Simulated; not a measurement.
Computed results, one entry a study.

**SrZrO3 (model cell, started as cubic perovskite with Zr in the octahedra): from the cell to its phonons**

It takes space group Pm-3m (No. 221, cubic). Conventional cell: a = 4.096 Å, b = 4.096 Å, c = 4.096 Å, α = 90.00°, β = 90.00°, γ = 90.00°. Nearest to Sr lie 12 O at 2.90 Å. Nearest to Zr lie 6 O at 2.05 Å. Nearest to O lie 2 Zr at 2.05 Å and 4 Sr at 2.90 Å. Farther neighbours and most contacts between anions are not listed.

```
method                                                  : DFT LDA, scalar-relativistic, plane waves, PAW; PAW set soft_1
program                                                 : unnamed code
settings of one run                                     : cutoff 420 eV, 8×8×8 k-mesh, 4×4×4 q-mesh, fixed occupations, PAW set soft 1
cost                                                    : 4 runs, 5.1 min in all on 4 threads of Intel Xeon 6975P-C (Granite Rapids), shared host (the runs of this entry)
notes                                                   : The structure was built from a prototype and need not be the compound’s stable phase. The program’s warnings: vibrations at or below zero. The PAW files were made for PBE and serve the other functionals too. The starting cell was built on a prototype and not taken from a measurement, so the phase need not exist. With the macroscopic field of the longitudinal modes the top of the zone-centre spectrum lies at 785 cm⁻¹, against 593 cm⁻¹ without it. These are harmonic frequencies at zero temperature: anharmonic shifts, linewidths and thermal expansion are left out.
space group after relaxation (within 0.01 Å)            : Pm-3m
volume per atom                                         : 13.7 Å³
gap on the k-mesh                                       : 3.33 eV
highest optical mode at the zone centre (no LO-TO term) : 593 cm⁻¹
top of the zone-centre spectrum with the field          : 785 cm⁻¹
lowest optical zone-centre mode                         : -95.6 cm⁻¹
mean high-frequency dielectric constant                 : 4.61
largest Born charge (third of the trace)                : 6.00 e
lowest mode on the q mesh (acoustic modes at Γ apart)   : -195 cm⁻¹
highest frequency on the path or at a solved wavevector : 876 cm⁻¹
imaginary modes on the 4×4×4 q mesh                     : yes
```

Modes are clearly imaginary (beyond 10i cm⁻¹) at 9 of the 10 irreducible wavevectors, most at q = (-0.5, -0.5, -0.5) (194.6i cm⁻¹), so this structure is not a minimum of the energy. Without the field, the optical modes at Γ span -96 to 593 cm⁻¹ (negative means imaginary).

[Logs are printed without paths, hosts, clocks, repeated set-up lines and the standing remarks that a program may print on its own settings, such as how far it seeks lower states.]

[Hosts, paths, dates, database ids (printed as entryN), source tags and the programs' standing remarks are cut or masked in the printed files.]
